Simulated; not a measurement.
# Ti2CF2 MXene bilayer, AA: dipole of the cell against applied field, fitted and tested on a withheld row

System: Ti2CF2 MXene bilayer, AA, 4 F, 4 Ti and 2 C in the cell. Cell as run: a = 3.031, b = 3.031, c = 29.835 Å, angles 90.0, 90.0, 120.0°, 10 atoms. From the study “Ti2CF2 MXene bilayer (AA) in a perpendicular field”.

Method: plane-wave DFT, PBE-D3(BJ), built-in PAW; response to a field along the normal, atoms held. The program's warnings: vacuum below Fermi and xc potential rough in thin density. There is no gap over 0.03 eV, with or without the field. The first relaxation ran with spin and lost its moment, and the later runs have none; other magnetic states were not tried.

Results; the value marked ? is withheld:

```csv
applied field (V/Å),dipole of the cell (e·Å)
-0.3,-0.1593
-0.1,?
0,0.0000
0.1,0.0531
0.5,0.2656
```

What dipole of the cell should the row at applied field = -0.1 V/Å hold? Fit a suitable law to the other rows.

**Law.** In a weak field the induced dipole is proportional to the field, so the points should lie on a straight line whose intercept is the permanent dipole. In symbols, p = c0 + c1 F, with dipole of the cell in e·Å.

**Fit.** Least squares on 4 rows: the means are 0.075 for F and 0.03985 for the value; the sums about the means are Sxx = 0.3275 and Sxy = 0.173945. So c1 = Sxy/Sxx = 0.53113 and c0 = 0.03985 − c1 × 0.075 = 1.5267e-5.

```csv
applied field (V/Å),computed,fit,computed − fit
-0.3,-0.1593,-0.15932,0.00002
0,0.0000,0.00002,-0.00002
0.1,0.0531,0.05313,-0.00003
0.5,0.2656,0.26558,0.00002
```

The slope, 0.531 e Å²/V, is the response of the cell; times 14.40 eV Å it is a polarisability volume α of 7.65 Å³. Over the cell's area of 7.958 Å², 4πα/A = 12.1 Å, which in a slab model is d (1 − 1/ε).

**Prediction.** At applied field = -0.1 V/Å the law predicts -0.05310 e·Å. The computed value is -0.0531 e·Å, within one unit of its last digit of the prediction. The row lies between fitted rows, so this is an interpolation. The miss is of the size of the rounding of the printed values.

Measured cost of this study's runs, whether or not they are used above (PBE-D3(BJ), Ti2CF2, 10 atoms, k-mesh 18×18×1, cutoff 420 eV), all on 4 threads of AMD EPYC 9R14 (Zen 4), shared host:

| run | runs | wall time |
| --- | --- | --- |
| SCF, bands and DOS | 2 | 28 to 30 s each |
| SCF and bands | 3 | 15 to 17 s each |

[Logs are printed without paths, hosts, clocks, repeated set-up lines and the standing remarks that a program may print on its own settings, such as how far it seeks lower states.]

[Hosts, paths, dates, database ids (printed as entryN), source tags and the programs' standing remarks are cut or masked in the printed files.]

[Maps of the electrostatic potential energy from the program leave out the sawtooth potential of an applied field or a dipole correction, so their vacuum need not be flat; planar profiles and work functions include it.]
